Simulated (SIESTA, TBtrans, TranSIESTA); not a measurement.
# benzoquinonedithiolate between two C chains (relaxed at zero bias, lead layers held): electron transport, part 3 of 4

How does benzoquinonedithiolate between two C chains (relaxed at zero bias, lead layers held) carry current as the voltage rises? The current runs along the third cell vector; the first and last atoms are layers of the leads.

SIESTA 5.4.2, TranSIESTA 5.4.2 and TBtrans 5.4.2; PBEsol, numerical atomic orbitals (DZP), PseudoDojo norm-conserving files converted to PSML; Green functions with half-infinite leads (the session's first sound run).

So far, transmission at the Fermi level: step 5 (transmission at zero bias) 0.0334. Also open channels of the lead: step 5 2.00.

## 6. The open system under bias, bias 0.1 V

This step: PBEsol, numerical atomic orbitals (DZP), PseudoDojo norm-conserving files converted to PSML; open system by non-equilibrium Green functions (TranSIESTA 5.4.2).

The lower lead's level is set to +0.05 eV and the upper one's to -0.05 eV. The run starts from the density of the voltage before, since a large jump in bias often fails to converge.

File DEV.fdf:

```
SystemLabel DEV
NumberOfAtoms 28
NumberOfSpecies 4
%block ChemicalSpeciesLabel
  1 6 C
  2 16 S
  3 1 H
  4 8 O
%endblock ChemicalSpeciesLabel
LatticeConstant 1.0 Ang
%block LatticeVectors
  11.576777 0.000000 0.000000
  0.000000 9.000000 0.000000
  0.000000 0.000000 28.736036
%endblock LatticeVectors
AtomicCoordinatesFormat Ang
%block AtomicCoordinatesAndAtomicSpecies
  5.788388 4.500000 0.640000 1
  5.788388 4.500000 1.920000 1
  5.788388 4.500000 3.200000 1
  5.788388 4.500000 4.480000 1
  5.788388 4.500000 5.760000 1
  5.788388 4.500000 7.040000 1
  5.734575 4.499999 8.413759 1
  5.692324 4.499998 9.711404 1
  4.827223 4.499996 11.182166 2
  7.822056 4.499995 12.815338 3
  5.619416 4.499996 12.852201 1
  6.879861 4.499996 13.409539 1
  3.290854 4.499996 13.409438 4
  4.453822 4.499996 13.836277 1
  7.122952 4.499996 14.899761 1
  8.285916 4.499997 15.326602 4
  4.696909 4.499996 15.326494 1
  5.957357 4.499997 15.883843 1
  3.754712 4.499996 15.920701 3
  6.749539 4.499999 17.553878 2
  5.884462 4.499999 19.024596 1
  5.842196 4.500000 20.322343 1
  5.788388 4.500000 21.696036 1
  5.788388 4.500000 22.976036 1
  5.788388 4.500000 24.256036 1
  5.788388 4.500000 25.536036 1
  5.788388 4.500000 26.816036 1
  5.788388 4.500000 28.096036 1
%endblock AtomicCoordinatesAndAtomicSpecies
XC.Functional GGA
XC.Authors PBEsol
PAO.BasisSize DZP
PAO.EnergyShift 0.01 Ry
PAO.SplitNorm 0.15
Mesh.Cutoff 300 Ry
ElectronicTemperature 300 K
Spin non-polarized
MaxSCFIterations 120
SCF.MustConverge true
SCF.DM.Tolerance 0.002
SCF.H.Tolerance 0.03 eV
TS.SCF.DM.Tolerance 0.0001
TS.SCF.H.Tolerance 3.675e-04 Ry
SCF.Mixer.Method Pulay
SCF.Mixer.Weight 0.1
SCF.Mixer.History 4
WriteMullikenPop 1
%block kgrid.MonkhorstPack
  1 0 0 0.0
  0 1 0 0.0
  0 0 6 0.0
%endblock kgrid.MonkhorstPack
%block TS.Elecs
  Left
  Right
%endblock TS.Elecs
%block TS.Elec.Left
  HS ELEC.TSHS
  DM-init bulk
  chemical-potential Left
  semi-inf-direction -A3
  electrode-position 1
  bulk true
  Eta 0.0001 eV
  Out-of-core true
  tbt.Out-of-core false
%endblock TS.Elec.Left
%block TS.Elec.Right
  HS ELEC.TSHS
  DM-init bulk
  chemical-potential Right
  semi-inf-direction +A3
  electrode-position end -1
  bulk true
  Eta 0.0001 eV
  Out-of-core true
  tbt.Out-of-core false
%endblock TS.Elec.Right
%block TS.ChemPots
  Left
  Right
%endblock TS.ChemPots
%block TS.ChemPot.Left
  mu V/2
  contour.eq
    begin
      C-Left
      T-Left
    end
%endblock TS.ChemPot.Left
%block TS.Contour.C-Left
  part circle
  from -40.0 eV + V/2 to -10 kT + V/2
  points 25
  method g-legendre
%endblock TS.Contour.C-Left
%block TS.Contour.T-Left
  part tail
  from prev to inf
  points 10
  method g-fermi
%endblock TS.Contour.T-Left
%block TS.ChemPot.Right
  mu -V/2
  contour.eq
    begin
      C-Right
      T-Right
    end
%endblock TS.ChemPot.Right
%block TS.Contour.C-Right
  part circle
  from -40.0 eV - V/2 to -10 kT - V/2
  points 25
  method g-legendre
%endblock TS.Contour.C-Right
%block TS.Contour.T-Right
  part tail
  from prev to inf
  points 10
  method g-fermi
%endblock TS.Contour.T-Right
TS.Elecs.Neglect.Principal true
TS.Contours.Eq.Pole 2.5 eV
%block TS.Contours.nEq
  neq
%endblock TS.Contours.nEq
%block TS.Contour.nEq.neq
  part line
  from -|V|/2 - 5 kT to |V|/2 + 5 kT
  delta 0.02 eV
  method mid-rule
%endblock TS.Contour.nEq.neq
SaveElectrostaticPotential true
DM.UseSaveDM true
SolutionMethod transiesta
TS.Voltage 0.1 eV
TS.SCF.dQ.Converge false
TS.Contours.nEq.Eta 0.005 eV
```

Launch:

```
$ OMP_NUM_THREADS=1 mpirun -n 4 siesta DEV.fdf > main.scf0.1.out
```

What it wrote:

```text
[set-up: chosen lines alone; mixer, timer, moment and ruler lines and repeats of a warning are left out throughout]
                           *  WELCOME TO SIESTA  *
reinit: Reading from file DEV.fdf
reinit: System Label: DEV
# WARNING: This information might be incomplete!
siesta: System type = chain
initatomlists: Number of atoms, orbitals, and projectors:     28   348   248
redata: Spin configuration                          = none
redata: Mesh Cutoff                                 =   300.0000 Ry
redata: Max. number of SCF Iter                     =      120
Total number of electrons:   114.000000
siesta: k-grid: Number of k-points = 4
ts: Voltage                                         =    0.1000 Volts
ts: Electronic temperature                          =  300.000000 K
ts: Solution method                                 =    BTD
ts:           >> Electrodes <<
ts: >> Left
ts:   Semi-infinite direction for electrode         = negative wrt. E3
ts:   Chemical shift                                =    0.050000 eV
ts:   Electronic temperature                        =  300.000000 K
ts:   Bulk H, S in electrode region                 =    T
ts: >> Right
ts:   Semi-infinite direction for electrode         = positive wrt. E3
ts:   Chemical shift                                =   -0.050000 eV
ts:   Electronic temperature                        =  300.000000 K
ts:   Bulk H, S in electrode region                 =    T
ts:            >> Residual contour <<
ts:    Number of poles                              =   16
ts:    Number of poles                              =   16
ts:          >> Equilibrium contour <<
ts:         >> non-Equilibrium contour <<
 Left principal cell is perfect!
 Right principal cell is perfect!
Attempting to read DM, EDM from TSDE file... Succeeded...
                     *  WELCOME TO TRANSIESTA  *
InitMesh: MESH = 128 x 96 x 300 = 3686400
InitMesh: Mesh cutoff (required, used) =   300.000   301.225 Ry
[...]
transiesta: Charge distribution, target =    114.00000
Total charge                  [Q]  :    113.93042
Device                        [D]  :     64.40612
Left                          [E1] :    22.36291
Left                 / device [C1] :     1.58065
Right                         [E2] :    22.36291
Right                / device [C2] :     1.58075
Other                         [O]  :      1.63709
Excess charge                [dQ]  : -6.95764E-02
ts-q:         D        E1        C1        E2        C2         dQ
ts-q:    64.409    22.363     1.595    22.363     1.562 -0.701E-01
[...]
iscf     Eharris(eV)        E_KS(eV)     FreeEng(eV)     dDmax    Ef(eV) dHmax(eV)
ts-scf:    1    -6305.943663    -6306.104758    -6306.104758  0.041305 -4.856741  0.850627
ts-q:    64.411    22.363     1.541    22.363     1.607 -0.781E-01
ts-scf:    2    -6305.343753    -6305.902043    -6305.902043  0.142079 -4.856741  1.764855
ts-q:    64.416    22.363     1.584    22.363     1.582 -0.547E-01
ts-scf:    3    -6306.851134    -6306.464802    -6306.464802  0.099030 -4.856741  0.145157
ts-q:    64.405    22.363     1.582    22.363     1.579 -0.707E-01
ts-scf:    4    -6305.922920    -6306.195379    -6306.195379  0.007346 -4.856741  0.046031
ts-q:    64.405    22.363     1.581    22.363     1.580 -0.718E-01
ts-scf:    5    -6306.153247    -6306.174387    -6306.174387  0.002043 -4.856741  0.019285
ts-q:    64.406    22.363     1.581    22.363     1.580 -0.693E-01
ts-scf:    6    -6306.259805    -6306.216911    -6306.216911  0.001330 -4.856741  0.005857
ts-q:    64.406    22.363     1.581    22.363     1.580 -0.693E-01
ts-scf:    7    -6306.216031    -6306.216479    -6306.216479  0.000189 -4.856741  0.001367
ts-q:    64.406    22.363     1.581    22.363     1.580 -0.693E-01
ts-scf:    8    -6306.218908    -6306.217689    -6306.217689  0.000099 -4.856741  0.000836
SCF Convergence by DM+H criterion
max |DM_out - DM_in|         :     0.0000987039
max |H_out - H_in|      (eV) :     0.0008362369
     Q(TS) - Q(dev)          :    -0.0692629743
SCF cycle converged after 8 iterations
[...]
siesta: E_KS(eV) =            -5083.5421
[...]
Max    2.419474    constrained
[...]
Max    0.765335    constrained
[...]
transiesta: Charge distribution, target =    114.00000
Total charge                  [Q]  :    113.93074
Device                        [D]  :     64.40640
Left                          [E1] :    22.36291
Left                 / device [C1] :     1.58129
Right                         [E2] :    22.36291
Right                / device [C2] :     1.58014
Other                         [O]  :      1.63709
Excess charge                [dQ]  : -6.92630E-02
[...]
siesta: Final energy (eV):
siesta:  Band Struct. =   -1502.103805
siesta:       Kinetic =    3218.768582
siesta:       Hartree =    8009.768249
siesta:         Edftu =       0.000000
siesta:       Eso     =       0.000000
siesta:    Ext. field =       0.000000
siesta:         Exch. =   -1501.500589
siesta:         Corr. =    -149.149372
siesta:     Bulk bias =       0.000000
siesta:   Exch.-corr. =   -1650.649961
siesta:  Ion-electron =  -18946.759285
siesta:       Ion-ion =    4285.330348
siesta:       Ekinion =       0.000000
siesta: D3 dispersion =       0.000000
siesta:         Total =   -5083.542067
ts:         E-dN  =       0.013723
ts:     Band Stru =    -905.038040
ts:       Kinetic =    1931.323662
ts:      Ion-elec =  -18881.989987
ts:         Total =   -6306.217689
siesta:         Fermi =      -4.856741
siesta: Atomic forces (eV/Ang):
siesta:      1    0.000056    0.000000   -0.082959
siesta:      2    0.000249    0.000000    0.007500
siesta:      3    0.000794    0.000000    0.006127
siesta:      4    0.002318    0.000000   -0.022944
siesta:      5    0.067580    0.000001    0.760751
siesta:      6    0.589524    0.000009    2.419474
siesta:      7   -0.718186   -0.000012    0.727928
siesta:      8    0.000981   -0.000000    0.323911
siesta:      9   -0.002280    0.000001   -0.170433
siesta:     10   -0.002482    0.000002    0.023773
siesta:     11   -0.012034    0.000003    0.057342
siesta:     12    0.011182   -0.000006    0.056577
siesta:     13    0.000769    0.000002    0.020195
siesta:     14    0.006743   -0.000001   -0.073907
siesta:     15   -0.016692    0.000012   -0.034952
siesta:     16    0.019703   -0.000002    0.040663
siesta:     17    0.019973    0.000003    0.022257
siesta:     18   -0.051042   -0.000004   -0.109360
siesta:     19    0.000731    0.000000   -0.021981
siesta:     20    0.023810   -0.000001    0.182775
siesta:     21    0.005194    0.000001   -0.307895
siesta:     22    0.717271   -0.000002   -0.765335
siesta:     23   -0.593653    0.000000   -2.223996
siesta:     24   -0.067157    0.000000   -0.762849
siesta:     25   -0.002242    0.000000    0.023244
siesta:     26   -0.000794    0.000000   -0.001325
siesta:     27   -0.000249    0.000000   -0.017908
siesta:     28   -0.000056    0.000000   -0.107020
siesta: ----------------------------------------
siesta:    Tot    0.000010    0.000005   -0.030349
[...]
WARNING: BASIS_ENTHALPY and BASIS_HARRIS_ENTHALPY files are deprecated. They will be removed in future releases.
[...]
Mulliken Atomic Populations:
Atom #   charge [q] valence [e]  Species
     1    -0.000000    4.000000  C
     2    -0.000000    4.000000  C
     3     0.000007    3.999993  C
     4    -0.000458    4.000458  C
     5    -0.025030    4.025030  C
     6     0.053382    3.946618  C
     7    -0.049003    4.049003  C
     8    -0.072284    4.072284  C
     9     0.185023    5.814977  S
    10    -0.202306    1.202306  H
    11     0.052773    3.947227  C
    12     0.207598    3.792402  C
    13     0.021058    5.978942  O
    14    -0.139399    4.139399  C
    15    -0.140766    4.140766  C
    16     0.019902    5.980098  O
    17     0.209353    3.790647  C
    18     0.054107    3.945893  C
    19    -0.202131    1.202131  H
    20     0.186437    5.813563  S
    21    -0.069004    4.069004  C
    22    -0.048469    4.048469  C
    23     0.053623    3.946377  C
    24    -0.024733    4.024733  C
    25    -0.000423    4.000423  C
    26     0.000007    3.999993  C
    27     0.000000    4.000000  C
    28     0.000000    4.000000  C
--------------------
 Total     0.069263
[...]
dhscf: Vacuum level (max, mean) =    0.237528   -0.174650 eV
[...]
Job completed
Job completed
```

Elapsed: 14 s, on 4 MPI ranks of Arm Neoverse V1, shared host; peak memory 1.1 GiB.

Numbers from this step:

| Item | Value |
| --- | --- |
| excess charge of the open region | -0.0693 e |

Electrostatic, mean over the points within 1.5 Å of the atoms' projections. Potential energy less that at 0 V, bias 0.1 V against z:

```tsv
z (Å)	potential energy less that at 0 V, bias 0.1 V (eV)
0	0.0500
1	0.0485
2	0.0470
3	0.0457
4	0.0445
5	0.0436
6	0.0433
7	0.0440
8	0.0412
9	0.0381
10	0.0350
11	0.0284
12	0.0242
13	0.0162
14	0.00803
15	-0.00406
16	-0.0123
17	-0.0221
18	-0.0268
19	-0.0353
20	-0.0369
21	-0.0417
22	-0.0432
23	-0.0429
24	-0.0436
25	-0.0448
26	-0.0462
27	-0.0477
28	-0.0492
```

The open region is not held to a fixed charge; it ends 0.069 electron under neutrality, which can shift levels.

## 7. Transmission and current under bias, bias 0.1 V

This step: PBEsol, numerical atomic orbitals (DZP), PseudoDojo norm-conserving files converted to PSML; open system by non-equilibrium Green functions (TBtrans 5.4.2).

The transmission is formed anew from the Hamiltonian under bias, and the current is its integral weighted by the difference of the leads' Fermi functions.

File TBT.fdf:

```
TS.Voltage 0.1 eV
%block TBT.k
  1 0 0 0.0
  0 1 0 0.0
  0 0 1 0.0
%endblock TBT.k
%block TBT.Contour.line
  from -2.0125 eV to 2.0125 eV
  delta 0.025 eV
  method mid-rule
%endblock TBT.Contour.line
TBT.T.Bulk true
TBT.DOS.Gf true
TBT.T.Eig 3
TBT.Elecs.Eta 0.0001 eV
TBT.DOS.A true
TBT.Current.Orb true
%include DEV.fdf
```

Launch:

```
$ OMP_NUM_THREADS=1 mpirun -n 4 tbtrans TBT.fdf > main.tbt0.1.out
```

What it wrote:

```text
[set-up: chosen lines alone; mixer, timer, moment and ruler lines and repeats of a warning are left out throughout]
                           *  WELCOME TO TBtrans  *
reinit: Reading from file TBT.fdf
reinit: System Label: DEV
tbt: Number of transport k-points = 1
tbt: Electronic temperature (reference)             =  300.0000 K
tbt: Voltage                                        =    0.1000 Volts
tbt:           >> Electrodes <<
tbt: >> Left
tbt:   Chemical shift                               =    0.050000 eV
tbt:   Electronic temperature                       =  300.000000 K
tbt:   Electrode self-energy imaginary Eta          =  0.1000E-03 eV
tbt: >> Right
tbt:   Chemical shift                               =   -0.050000 eV
tbt:   Electronic temperature                       =  300.000000 K
tbt:   Electrode self-energy imaginary Eta          =  0.1000E-03 eV
ts:              >> TBtrans contour <<
 Left principal cell is perfect!
 Right principal cell is perfect!
Region (16): [A]-device
  [ 7 -- 22 ]
  [ 1 -- 6 ]
  [ 23 -- 28 ]
Region (3): [TRI] device region
tbt: [memory] sum of electrode and sparse: 2.197 MB
tbt: Estimated file size of DEV.TBT.nc: 16.729 MB
[...]
Currents (ensure entire Fermi function window):
Left -> Right, V [V] / I [A]: 0.100000     V / 0.147055E-06 A
Left -> Right, V [V] / P [W]: 0.100000     V / -.353811E-08 W
```

It took 3.4 s on 4 MPI ranks; peak memory 0.19 GiB.

Numbers from this step:

```
transmission at the Fermi level : 0.03251
current                         : 2.94e-7 A, both spins
```

One spin; bias 0.1 V. Transmission against energy, zero at the mean Fermi level:

```tsv
energy (eV)	transmission
-2.000	0.503
-1.800	0.351
-1.775	1.27
-1.600	1.23
-1.575	1.24
-1.400	0.792
-1.200	0.329
-1.000	0.159
-0.800	0.0849
-0.600	0.0473
-0.400	0.0266
-0.200	0.0174
0.000	0.0325
0.200	0.267
0.350	1.000
0.400	0.791
0.600	0.250
0.800	0.144
1.000	0.111
1.200	0.100
1.400	0.101
1.600	0.113
1.800	0.138
2.000	0.186
```

The current is 0.294 μA for both spins, so I/V is 0.0380 G0. TBtrans prints one spin, half of that.

## 8. The open system under bias, bias 0.2 V

This step: PBEsol, numerical atomic orbitals (DZP), PseudoDojo norm-conserving files converted to PSML; open system by non-equilibrium Green functions (TranSIESTA 5.4.2).

The bias moves on to 0.2 V from the last converged density.

Changes to DEV.fdf since step 6:

```diff
@@ -153,3 +153,3 @@
 SolutionMethod transiesta
-TS.Voltage 0.1 eV
+TS.Voltage 0.2 eV
 TS.SCF.dQ.Converge false
```

Launch:

```
$ OMP_NUM_THREADS=1 mpirun -n 4 siesta DEV.fdf > main.scf0.2.out
```

What it wrote:

```text
[...]
initatomlists: Number of atoms, orbitals, and projectors:     28   348   248
siesta: k-grid: Number of k-points = 4
ts: Voltage                                         =    0.2000 Volts
Attempting to read DM, EDM from TSDE file... Succeeded...
InitMesh: MESH = 128 x 96 x 300 = 3686400
[...]
iscf     Eharris(eV)        E_KS(eV)     FreeEng(eV)     dDmax    Ef(eV) dHmax(eV)
[...]
ts-scf:    7    -6306.211110    -6306.211699    -6306.211699  0.000156 -4.856741  0.002484
ts-q:    64.407    22.363     1.582    22.363     1.580 -0.683E-01
[...]
ts-q:    64.407    22.363     1.582    22.363     1.580 -0.683E-01
ts-scf:   10    -6306.217831    -6306.214043    -6306.214043  0.000099 -4.856741  0.000784
[...]
SCF Convergence by DM+H criterion
max |DM_out - DM_in|         :     0.0000990648
max |H_out - H_in|      (eV) :     0.0007840270
     Q(TS) - Q(dev)          :    -0.0682763994
SCF cycle converged after 10 iterations
Total charge                  [Q]  :    113.93172
Excess charge                [dQ]  : -6.82764E-02
siesta:         Total =   -5083.538421
siesta:         Fermi =      -4.856741
dhscf: Vacuum level (max, mean) =    0.245459   -0.172451 eV
Job completed
```

The job ended after 16 s (4 MPI ranks; peak memory 1.2 GiB).

Electrostatic, mean over the points within 1.5 Å of the atoms' projections. Table of potential energy less that at 0 V, bias 0.2 V by z:

```tsv
z (Å)	potential energy less that at 0 V, bias 0.2 V (eV)
0	0.1000
1	0.0970
2	0.0941
3	0.0915
4	0.0893
5	0.0877
6	0.0873
7	0.0888
8	0.0836
9	0.0775
10	0.0719
11	0.0598
12	0.0520
13	0.0384
14	0.0228
15	-0.00123
16	-0.0190
17	-0.0407
18	-0.0511
19	-0.0692
20	-0.0728
21	-0.0828
22	-0.0860
23	-0.0855
24	-0.0870
25	-0.0894
26	-0.0923
27	-0.0953
28	-0.0985
```

The open region is not held to a fixed charge; it ends 0.068 electron under neutrality, which can shift levels.

## 9. Transmission and current under bias, bias 0.2 V

This step: PBEsol, numerical atomic orbitals (DZP), PseudoDojo norm-conserving files converted to PSML; open system by non-equilibrium Green functions (TBtrans 5.4.2).

Changes to TBT.fdf since step 7:

```diff
@@ -1,2 +1,2 @@
-TS.Voltage 0.1 eV
+TS.Voltage 0.2 eV
 %block TBT.k
```

Launch:

```
$ OMP_NUM_THREADS=1 mpirun -n 4 tbtrans TBT.fdf > main.tbt0.2.out
```

What it wrote:

```text
[set-up: chosen lines alone; mixer, timer, moment and ruler lines and repeats of a warning are left out throughout]
                           *  WELCOME TO TBtrans  *
reinit: Reading from file TBT.fdf
reinit: System Label: DEV
tbt: Number of transport k-points = 1
tbt: Electronic temperature (reference)             =  300.0000 K
tbt: Voltage                                        =    0.2000 Volts
tbt:           >> Electrodes <<
tbt: >> Left
tbt:   Chemical shift                               =    0.100000 eV
tbt:   Electronic temperature                       =  300.000000 K
[...]
tbt: >> Right
tbt:   Chemical shift                               =   -0.100000 eV
tbt:   Electronic temperature                       =  300.000000 K
tbt:   Electrode self-energy imaginary Eta          =  0.1000E-03 eV
ts:              >> TBtrans contour <<
 Left principal cell is perfect!
 Right principal cell is perfect!
Region (16): [A]-device
  [ 7 -- 22 ]
  [ 1 -- 6 ]
  [ 23 -- 28 ]
Region (3): [TRI] device region
tbt: [memory] sum of electrode and sparse: 2.197 MB
tbt: Estimated file size of DEV.TBT.nc: 16.729 MB
[...]
Currents (ensure entire Fermi function window):
Left -> Right, V [V] / I [A]: 0.200000     V / 0.304985E-06 A
Left -> Right, V [V] / P [W]: 0.200000     V / -.168963E-07 W
```

Elapsed: 3.3 s, on 4 MPI ranks; peak memory 0.19 GiB.

One spin; bias 0.2 V. The transmission by energy, zero at the mean Fermi level:

energy (eV), transmission and a bar:
```
   -2.000       0.50 ###########
   -1.900       0.51 ############
   -1.800       0.33 #######
   -1.750       1.28 ##############################
   -1.700       1.12 ##########################
   -1.600       1.21 #############################
   -1.575       1.23 #############################
   -1.500       1.16 ###########################
   -1.400       0.83 ###################
   -1.300       0.53 ############
   -1.200       0.34 ########
   -1.100       0.23 #####
   -1.000       0.16 ###
   -0.900       0.12 ##
   -0.800       0.09 ##
   -0.700       0.06 #
   -0.600       0.05 #
   -0.500       0.04 
   -0.400       0.03 
   -0.300       0.02 
   -0.200       0.02 
   -0.100       0.02 
    0.000       0.03 
    0.100       0.07 #
    0.200       0.23 #####
    0.300       0.80 ###################
    0.350       1.01 ########################
    0.400       0.84 ####################
    0.500       0.43 ##########
    0.600       0.26 ######
    0.700       0.19 ####
    0.800       0.15 ###
    0.900       0.12 ###
    1.000       0.11 ##
    1.100       0.10 ##
    1.200       0.10 ##
    1.300       0.10 ##
    1.400       0.10 ##
    1.500       0.11 ##
    1.600       0.11 ##
    1.700       0.12 ##
    1.800       0.14 ###
    1.900       0.16 ###
    2.000       0.18 ####
```

The current is 0.610 μA for both spins, so I/V is 0.0394 G0. TBtrans prints one spin, half of that.

(Part 3 of 4 ends here.)

[Logs are printed without paths, hosts, clocks, repeated set-up lines and the standing remarks that a program may print on its own settings, such as how far it seeks lower states.]

[Hosts, paths, dates, database ids (printed as entryN), source tags and the programs' standing remarks are cut or masked in the printed files.]

[The hand estimate by Mott's formula is printed only where it lies within 25 % of the full integral.]
